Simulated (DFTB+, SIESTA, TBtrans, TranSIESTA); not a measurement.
# Transport through pyrazine between two C chains (relaxed at zero bias, lead layers held)

Which level of theory is enough for the transmission of pyrazine between two C chains (relaxed at zero bias, lead layers held)? The current runs along the third cell vector; the first and last atoms are layers of the leads.

Program: SIESTA 5.4.2, TranSIESTA 5.4.2, TBtrans 5.4.2, DFTB+ 25.1 with libNEGF and DFTB+ 25.1. Level of theory: PBE, numerical atomic orbitals (DZP), PseudoDojo norm-conserving files converted to PSML; other levels are named step by step, in the first sound run; inputs show where later runs differ. Results are calculated unless marked as measured.

### 1. The starting structure

The cell holds 26 atoms: 20 C, 2 N and 4 H. Its edges and angles: a = 10.631 Å, b = 9.000 Å, c = 24.856 Å, α = 90.0°, β = 90.0°, γ = 90.0°. Regions: left electrode layer, 6 atoms (6 C); scattering region, 14 atoms (8 C, 2 N and 4 H); right electrode layer, 6 atoms (6 C). Vacuum lies along a and b. The structure's axis is c.

### 2. Relaxing the channel

The cell was put together by a script, and a conductance hangs on how the channel binds, so the channel relaxes first, in a cell of fixed length. The input lists the atoms that are held; the electrode layers are among them, since they must match the electrode run.

RELAX.fdf

```
SystemLabel RELAX
NumberOfAtoms 26
NumberOfSpecies 3
%block ChemicalSpeciesLabel
  1 6 C
  2 7 N
  3 1 H
%endblock ChemicalSpeciesLabel
LatticeConstant 1.0 Ang
%block LatticeVectors
  10.631471 0.000000 0.000000
  0.000000 9.000000 0.000000
  0.000000 0.000000 24.855650
%endblock LatticeVectors
AtomicCoordinatesFormat Ang
%block AtomicCoordinatesAndAtomicSpecies
  5.315735 4.500000 0.640000 1
  5.315735 4.500000 1.920000 1
  5.315735 4.500000 3.200000 1
  5.315735 4.500000 4.480000 1
  5.315735 4.500000 5.760000 1
  5.315735 4.500000 7.040000 1
  5.315735 4.500000 8.320000 1
  5.315735 4.500000 9.600000 1
  5.315735 4.500000 11.010000 2
  7.381471 4.500003 11.168446 3
  3.250000 4.499996 11.168446 3
  4.173828 4.499999 11.735224 1
  6.457643 4.500002 11.735224 1
  4.173828 4.500002 13.120426 1
  6.457643 4.500000 13.120426 1
  3.250000 4.500005 13.687205 3
  7.381471 4.499998 13.687205 3
  5.315735 4.500001 13.845650 2
  5.315735 4.500000 15.255650 1
  5.315735 4.500000 16.535650 1
  5.315735 4.500000 17.815650 1
  5.315735 4.500000 19.095650 1
  5.315735 4.500000 20.375650 1
  5.315735 4.500000 21.655650 1
  5.315735 4.500000 22.935650 1
  5.315735 4.500000 24.215650 1
%endblock AtomicCoordinatesAndAtomicSpecies
XC.Functional GGA
XC.Authors PBE
PAO.BasisSize DZP
PAO.EnergyShift 0.01 Ry
PAO.SplitNorm 0.15
Mesh.Cutoff 300 Ry
ElectronicTemperature 800 K
Spin non-polarized
MaxSCFIterations 100
SCF.MustConverge false
SCF.DM.Tolerance 0.0002
SCF.H.Tolerance 0.002 eV
SCF.Mixer.Method Pulay
SCF.Mixer.Weight 0.1
SCF.Mixer.History 10
WriteMullikenPop 1
%block kgrid.MonkhorstPack
  1 0 0 0.0
  0 1 0 0.0
  0 0 4 0.0
%endblock kgrid.MonkhorstPack
MD.TypeOfRun Broyden
MD.Steps 40
MD.MaxForceTol 0.05 eV/Ang
MD.MaxDispl 0.15 Ang
Geometry.Must.Converge false
WriteForces true
WriteMDXmol true
%block Geometry.Constraints
  atom [1 -- 6]
  atom [21 -- 26]
%endblock Geometry.Constraints
```

Run with:

```console
$ OMP_NUM_THREADS=1 mpirun -n 2 siesta RELAX.fdf > relax.out
```

Log:

```text
[set-up: chosen lines alone; mixer, timer, moment and ruler lines and repeats of a warning are left out throughout]
                           *  WELCOME TO SIESTA  *
reinit: Reading from file RELAX.fdf
reinit: System Label: RELAX
%block PAO.Basis                 # Define Basis set
# WARNING: This information might be incomplete!
C                     2                    # Species label, number of l-shells
 n=2   0   2                         # n, l, Nzeta
   4.484      3.048
   1.000      1.000
 n=2   1   2 P   1                   # n, l, Nzeta, Polarization, NzetaPol
   5.436      3.692
   1.000      1.000
N                     2                    # Species label, number of l-shells
 n=2   0   2                         # n, l, Nzeta
   3.944      2.617
   1.000      1.000
 n=2   1   2 P   1                   # n, l, Nzeta, Polarization, NzetaPol
   4.781      3.167
   1.000      1.000
H                     1                    # Species label, number of l-shells
 n=1   0   2 P   1                   # n, l, Nzeta, Polarization, NzetaPol
   5.233      3.529
   1.000      1.000
%endblock PAO.Basis
siesta: System type = chain
initatomlists: Number of atoms, orbitals, and projectors:     26   306   196
redata: Spin configuration                          = none
redata: Mesh Cutoff                                 =   300.0000 Ry
redata: Max. number of SCF Iter                     =      100
Total number of electrons:    94.000000
siesta: k-grid: Number of k-points = 3
  [ 1 -- 6 ]
  [ 21 -- 26 ]
                        Begin Broyden opt. move =      0
Attempting to read DM from file... Failed...
InitMesh: MESH = 120 x 96 x 270 = 3110400
InitMesh: Mesh cutoff (required, used) =   300.000   314.456 Ry
[...]
iscf     Eharris(eV)        E_KS(eV)     FreeEng(eV)     dDmax    Ef(eV) dHmax(eV)
   scf:    1    -3846.935754    -3860.291235    -3860.405696  1.932676 -5.584540 12.818748
   scf:    2    -3877.245521    -3873.782864    -3873.858066  0.109770 -5.240719  5.412228
   scf:    3    -3875.612365    -3874.782892    -3874.847324  0.024000 -5.027077  3.888662
   scf:    4    -3876.427901    -3875.751380    -3875.806801  0.055120 -4.528272  1.952123
   scf:    5    -3876.357363    -3876.136484    -3876.199662  0.061414 -3.936867  0.463985
   scf:    6    -3876.152179    -3876.152496    -3876.219226  0.005871 -3.921702  0.202768
   scf:    7    -3876.161834    -3876.158427    -3876.223811  0.002532 -3.915692  0.136103
   scf:    8    -3876.161549    -3876.160356    -3876.225791  0.002410 -3.918207  0.069578
   scf:    9    -3876.160069    -3876.160227    -3876.225967  0.000391 -3.917321  0.051162
   scf:   10    -3876.159649    -3876.159969    -3876.226220  0.001695 -3.921894  0.007071
   scf:   11    -3876.160128    -3876.160052    -3876.226244  0.000539 -3.922646  0.003910
   scf:   12    -3876.159877    -3876.159966    -3876.226249  0.000388 -3.922901  0.005482
[... 65 or more further cycles, with the geometry moves between them ...]
   scf:    1    -3877.148827    -3877.099170    -3877.135431  0.005853 -3.959779  0.385617
   scf:    2    -3875.232963    -3876.500481    -3876.553590  0.026962 -3.969268  2.633516
   scf:    3    -3877.187557    -3877.107673    -3877.145755  0.023617 -3.961563  0.029844
   scf:    4    -3877.107094    -3877.107426    -3877.145848  0.000496 -3.962264  0.010958
   scf:    5    -3877.107534    -3877.107486    -3877.145856  0.000150 -3.962453  0.006925
   scf:    6    -3877.107266    -3877.107380    -3877.145860  0.000218 -3.962945  0.005584
   scf:    7    -3877.107457    -3877.107419    -3877.145862  0.000054 -3.963072  0.001907
SCF Convergence by DM+H criterion
max |DM_out - DM_in|         :     0.0000535729
max |H_out - H_in|      (eV) :     0.0019073004
SCF cycle converged after 7 iterations
[...]
siesta: E_KS(eV) =            -3877.1074
[...]
Max    0.259123    constrained
[...]
Begin Broyden opt. move =      9
[...]
InitMesh: MESH = 120 x 96 x 270 = 3110400
InitMesh: Mesh cutoff (required, used) =   300.000   314.456 Ry
[...]
iscf     Eharris(eV)        E_KS(eV)     FreeEng(eV)     dDmax    Ef(eV) dHmax(eV)
   scf:    1    -3877.112081    -3877.106518    -3877.144429  0.004234 -3.965423  0.155432
   scf:    2    -3876.751504    -3876.995322    -3877.029290  0.010881 -3.958378  1.151046
   scf:    3    -3877.118634    -3877.109053    -3877.146522  0.009620 -3.964379  0.013614
   scf:    4    -3877.108984    -3877.109028    -3877.146563  0.000156 -3.963880  0.005352
   scf:    5    -3877.108967    -3877.108998    -3877.146567  0.000070 -3.963607  0.001904
SCF Convergence by DM+H criterion
max |DM_out - DM_in|         :     0.0000703034
max |H_out - H_in|      (eV) :     0.0019038939
SCF cycle converged after 5 iterations
[...]
siesta: E_KS(eV) =            -3877.1090
[...]
Max    0.019231    constrained
[...]
outcoor: Relaxed atomic coordinates (Ang):
[...]
siesta: Final energy (eV):
siesta:  Band Struct. =   -1243.690967
siesta:       Kinetic =    2643.610306
siesta:       Hartree =    6221.177044
siesta:         Edftu =       0.000000
siesta:       Eso     =       0.000000
siesta:    Ext. field =       0.000000
siesta:         Exch. =   -1238.418770
siesta:         Corr. =    -111.045856
siesta:     Bulk bias =       0.000000
siesta:   Exch.-corr. =   -1349.464626
siesta:  Ion-electron =  -14849.539970
siesta:       Ion-ion =    3457.108248
siesta:       Ekinion =       0.000000
siesta: D3 dispersion =       0.000000
siesta:         Total =   -3877.108998
siesta:         Fermi =      -3.963607
siesta: Atomic forces (eV/Ang):
siesta:      1    0.000000   -0.000000    2.070272
siesta:      2    0.000000   -0.000000   -2.158424
siesta:      3    0.000000    0.000000    2.353265
siesta:      4    0.000000    0.000000   -2.733928
siesta:      5    0.000000    0.000000    3.401960
siesta:      6   -0.000000   -0.000000    0.237457
siesta:      7    0.000001   -0.000000    0.003124
siesta:      8    0.000003   -0.000000   -0.005012
siesta:      9    0.000005   -0.000000    0.005776
siesta:     10    0.008905   -0.000003    0.019229
siesta:     11   -0.008920    0.000005    0.019218
siesta:     12    0.005298    0.000001   -0.000860
siesta:     13   -0.005291   -0.000001   -0.000954
siesta:     14    0.005274   -0.000001    0.000853
siesta:     15   -0.005269    0.000000    0.000946
siesta:     16   -0.008915   -0.000005   -0.019221
siesta:     17    0.008902    0.000004   -0.019231
siesta:     18    0.000005    0.000000   -0.005874
siesta:     19    0.000003    0.000001    0.005442
siesta:     20    0.000001    0.000000   -0.003516
siesta:     21   -0.000000    0.000000   -0.237419
siesta:     22    0.000000   -0.000000   -3.401905
siesta:     23    0.000000   -0.000000    2.733896
siesta:     24    0.000000    0.000000   -2.353243
siesta:     25    0.000000    0.000000    2.158415
siesta:     26    0.000000   -0.000000   -2.070268
siesta: ----------------------------------------
siesta:    Tot    0.000002    0.000000    0.000000
[...]
WARNING: BASIS_ENTHALPY and BASIS_HARRIS_ENTHALPY files are deprecated. They will be removed in future releases.
[...]
Mulliken Atomic Populations:
Atom #   charge [q] valence [e]  Species
     1    -0.009122    4.009122  C
     2    -0.009969    4.009969  C
     3    -0.013636    4.013636  C
     4    -0.019397    4.019397  C
     5    -0.029906    4.029906  C
     6    -0.042742    4.042742  C
     7    -0.053484    4.053484  C
     8    -0.197300    4.197300  C
     9     0.556745    4.443255  N
    10    -0.188684    1.188684  H
    11    -0.188684    1.188684  H
    12     0.098090    3.901910  C
    13     0.098090    3.901910  C
    14     0.098090    3.901910  C
    15     0.098090    3.901910  C
    16    -0.188684    1.188684  H
    17    -0.188684    1.188684  H
    18     0.556747    4.443253  N
    19    -0.197302    4.197302  C
    20    -0.053485    4.053485  C
    21    -0.042742    4.042742  C
    22    -0.029906    4.029906  C
    23    -0.019397    4.019397  C
    24    -0.013636    4.013636  C
    25    -0.009969    4.009969  C
    26    -0.009122    4.009122  C
--------------------
 Total    -0.000000
[...]
Job completed
Job completed
```

The job ended after 2.1 min (2 MPI ranks of Intel Xeon 6975P-C (Granite Rapids), shared host; peak memory 0.85 GiB).

The steps of the relaxation:

```
step  energy less that of the first step (eV)
   1                                   0.0000
   2                                   0.4525
   3                                  -0.7853
   4                                  -0.8749
   5                                  -0.8850
   6                                  -0.9328
   7                                  -0.9480
   8                                  -0.9478
   9                                  -0.9474
```

The atoms that moved most (Å):

```
atom      dx     dy      dz  length
 H11  -0.072  0.000  -0.012   0.073
 H16  -0.072  0.000   0.012   0.073
 H10   0.072  0.000  -0.012   0.073
 H17   0.072  0.000   0.012   0.073
  C7   0.000  0.000   0.064   0.064
 C20   0.000  0.000  -0.064   0.064
 C12  -0.061  0.000   0.011   0.062
 C14  -0.061  0.000  -0.011   0.062
```

Final coordinates:

```xyz
26
Lattice="10.6315 0.0000 0.0000 0.0000 9.0000 0.0000 0.0000 0.0000 24.8557" Properties=species:S:1:pos:R:3
C     5.3157    4.5000    0.6400
C     5.3157    4.5000    1.9200
C     5.3157    4.5000    3.2000
C     5.3157    4.5000    4.4800
C     5.3157    4.5000    5.7600
C     5.3157    4.5000    7.0400
C     5.3157    4.5000    8.3843
C     5.3157    4.5000    9.6480
N     5.3157    4.5000   10.9861
H     7.4531    4.5000   11.1564
H     3.1783    4.5000   11.1564
C     4.1125    4.5000   11.7460
C     6.5189    4.5000   11.7460
C     4.1125    4.5000   13.1097
C     6.5189    4.5000   13.1097
H     3.1783    4.5000   13.6992
H     7.4531    4.5000   13.6992
N     5.3157    4.5000   13.8695
C     5.3157    4.5000   15.2076
C     5.3157    4.5000   16.4714
C     5.3157    4.5000   17.8157
C     5.3157    4.5000   19.0957
C     5.3157    4.5000   20.3757
C     5.3157    4.5000   21.6557
C     5.3157    4.5000   22.9357
C     5.3157    4.5000   24.2157
```

This step gave:

```
free energy                            : -3877.1466 eV
Fermi energy                           : -3.964 eV
orbitals                               : 306
largest force component on a free atom : 0.01923 eV/Å
geometry steps                         : 10
```

The path lists 9 of the run's 10 geometries; the energy of the last one is missing from the table. From the first geometry to the last the energy changes by -0.949 eV.

### 3. The electrode

This step: PBE, numerical atomic orbitals (DZP), PseudoDojo norm-conserving files converted to PSML; periodic bulk run (SIESTA 5.4.2).

System of this step: principal layer of the lead. The cell holds 6 atoms: 6 C. Cell: a = 10.631 Å, b = 9.000 Å, c = 7.680 Å, α = 90.0°, β = 90.0°, γ = 90.0°. Vacuum lies along a and b. The structure's axis is c.

The half-infinite leads enter through self-energies, which come from the Hamiltonian of one bulk principal layer. This run also gives the lead's Fermi level, to which the junction is matched.

ELEC.fdf

```
SystemLabel ELEC
NumberOfAtoms 6
NumberOfSpecies 3
%block ChemicalSpeciesLabel
  1 6 C
  2 7 N
  3 1 H
%endblock ChemicalSpeciesLabel
LatticeConstant 1.0 Ang
%block LatticeVectors
  10.631471 0.000000 0.000000
  0.000000 9.000000 0.000000
  0.000000 0.000000 7.680000
%endblock LatticeVectors
AtomicCoordinatesFormat Ang
%block AtomicCoordinatesAndAtomicSpecies
  5.315735 4.500000 0.640000 1
  5.315735 4.500000 1.920000 1
  5.315735 4.500000 3.200000 1
  5.315735 4.500000 4.480000 1
  5.315735 4.500000 5.760000 1
  5.315735 4.500000 7.040000 1
%endblock AtomicCoordinatesAndAtomicSpecies
XC.Functional GGA
XC.Authors PBE
PAO.BasisSize DZP
PAO.EnergyShift 0.01 Ry
PAO.SplitNorm 0.15
Mesh.Cutoff 300 Ry
ElectronicTemperature 300 K
Spin non-polarized
MaxSCFIterations 200
SCF.MustConverge true
SCF.DM.Tolerance 0.0001
SCF.H.Tolerance 0.001 eV
SCF.Mixer.Method Pulay
SCF.Mixer.Weight 0.1
SCF.Mixer.History 10
WriteMullikenPop 1
%block kgrid.MonkhorstPack
  1 0 0 0.0
  0 1 0 0.0
  0 0 40 0.0
%endblock kgrid.MonkhorstPack
Diag.ParallelOverK true
TS.HS.Save true
TS.DE.Save true
```

Run with:

```console
$ OMP_NUM_THREADS=1 mpirun -n 2 siesta ELEC.fdf > dzp.lead.out
```

Log:

```text
[set-up: chosen lines alone; mixer, timer, moment and ruler lines and repeats of a warning are left out throughout]
                           *  WELCOME TO SIESTA  *
reinit: Reading from file ELEC.fdf
reinit: System Label: ELEC
%block PAO.Basis                 # Define Basis set
# WARNING: This information might be incomplete!
C                     2                    # Species label, number of l-shells
 n=2   0   2                         # n, l, Nzeta
   4.484      3.048
   1.000      1.000
 n=2   1   2 P   1                   # n, l, Nzeta, Polarization, NzetaPol
   5.436      3.692
   1.000      1.000
N                     2                    # Species label, number of l-shells
 n=2   0   2                         # n, l, Nzeta
   3.944      2.617
   1.000      1.000
 n=2   1   2 P   1                   # n, l, Nzeta, Polarization, NzetaPol
   4.781      3.167
   1.000      1.000
H                     1                    # Species label, number of l-shells
 n=1   0   2 P   1                   # n, l, Nzeta, Polarization, NzetaPol
   5.233      3.529
   1.000      1.000
%endblock PAO.Basis
siesta: System type = chain
initatomlists: Number of atoms, orbitals, and projectors:      6    78    48
redata: Spin configuration                          = none
redata: Mesh Cutoff                                 =   300.0000 Ry
redata: Max. number of SCF Iter                     =      200
Total number of electrons:    24.000000
siesta: k-grid: Number of k-points = 21
Attempting to read DM from file... Failed...
InitMesh: MESH = 120 x 96 x 90 = 1036800
InitMesh: Mesh cutoff (required, used) =   300.000   314.456 Ry
[...]
iscf     Eharris(eV)        E_KS(eV)     FreeEng(eV)     dDmax    Ef(eV) dHmax(eV)
   scf:    1     -981.217984     -973.692945     -973.696631  1.930651 -6.345013  3.818620
   scf:    2     -973.998090     -973.847574     -973.851258  0.010754 -6.102941  3.245529
   scf:    3     -974.535128     -974.262905     -974.266586  0.067557 -4.768642  0.082142
   scf:    4     -974.116140     -974.200648     -974.204331  0.031280 -5.422153  1.283891
   scf:    5     -974.304742     -974.263332     -974.267013  0.028381 -4.844974  0.020223
mix: Pulay -- inversion failed, > SVD [rank/size] 2 / 4
   scf:    6     -974.263353     -974.263345     -974.267026  0.000473 -4.835384  0.000447
   scf:    7     -974.263345     -974.263345     -974.267026  0.000014 -4.835428  0.000463
SCF Convergence by DM+H criterion
max |DM_out - DM_in|         :     0.0000137728
max |H_out - H_in|      (eV) :     0.0004625799
SCF cycle converged after 7 iterations
[...]
siesta: E_KS(eV) =             -974.2633
[...]
Max    0.000000    constrained
[...]
siesta: Final energy (eV):
siesta:  Band Struct. =    -314.609674
siesta:       Kinetic =     656.701055
siesta:       Hartree =    1375.953770
siesta:         Edftu =       0.000000
siesta:       Eso     =       0.000000
siesta:    Ext. field =       0.000000
siesta:         Exch. =    -314.770938
siesta:         Corr. =     -28.551367
siesta:     Bulk bias =       0.000000
siesta:   Exch.-corr. =    -343.322305
siesta:  Ion-electron =   -3349.660142
siesta:       Ion-ion =     686.064276
siesta:       Ekinion =       0.000000
siesta: D3 dispersion =       0.000000
siesta:         Total =    -974.263345
siesta:         Fermi =      -4.835428
[...]
WARNING: BASIS_ENTHALPY and BASIS_HARRIS_ENTHALPY files are deprecated. They will be removed in future releases.
[...]
Mulliken Atomic Populations:
Atom #   charge [q] valence [e]  Species
     1    -0.000000    4.000000  C
     2     0.000000    4.000000  C
     3    -0.000000    4.000000  C
     4     0.000000    4.000000  C
     5    -0.000000    4.000000  C
     6     0.000000    4.000000  C
--------------------
 Total     0.000000
[...]
Job completed
Job completed
```

Elapsed: 4.3 s, on 2 MPI ranks; peak memory 0.46 GiB.

Numbers from this step:

```yaml
free_energy: -974.2670 eV
fermi_energy: -4.835 eV
orbitals: 78
largest_coupling_past_the_next_principal_layer: 0 eV
```

SIESTA lists orbital radii in bohr. The longest on the lead's atoms, 5.44 bohr, is 2.88 Å, so two such orbitals overlap up to 5.75 Å; the nearest atoms of layers two apart are 8.96 Å apart. The projectors of the pseudopotentials let the Hamiltonian reach a little farther than the overlap.

The open system couples each principal layer to its neighbours alone. The stored Hamiltonian has no element past the next layer.

(Part 1 of 5 ends here.)

[Logs are printed without paths, hosts, clocks, repeated set-up lines and the standing remarks that a program may print on its own settings, such as how far it seeks lower states.]

[Hosts, paths, dates, database ids (printed as entryN), source tags and the programs' standing remarks are cut or masked in the printed files.]

[The hand estimate by Mott's formula is printed only where it lies within 25 % of the full integral.]
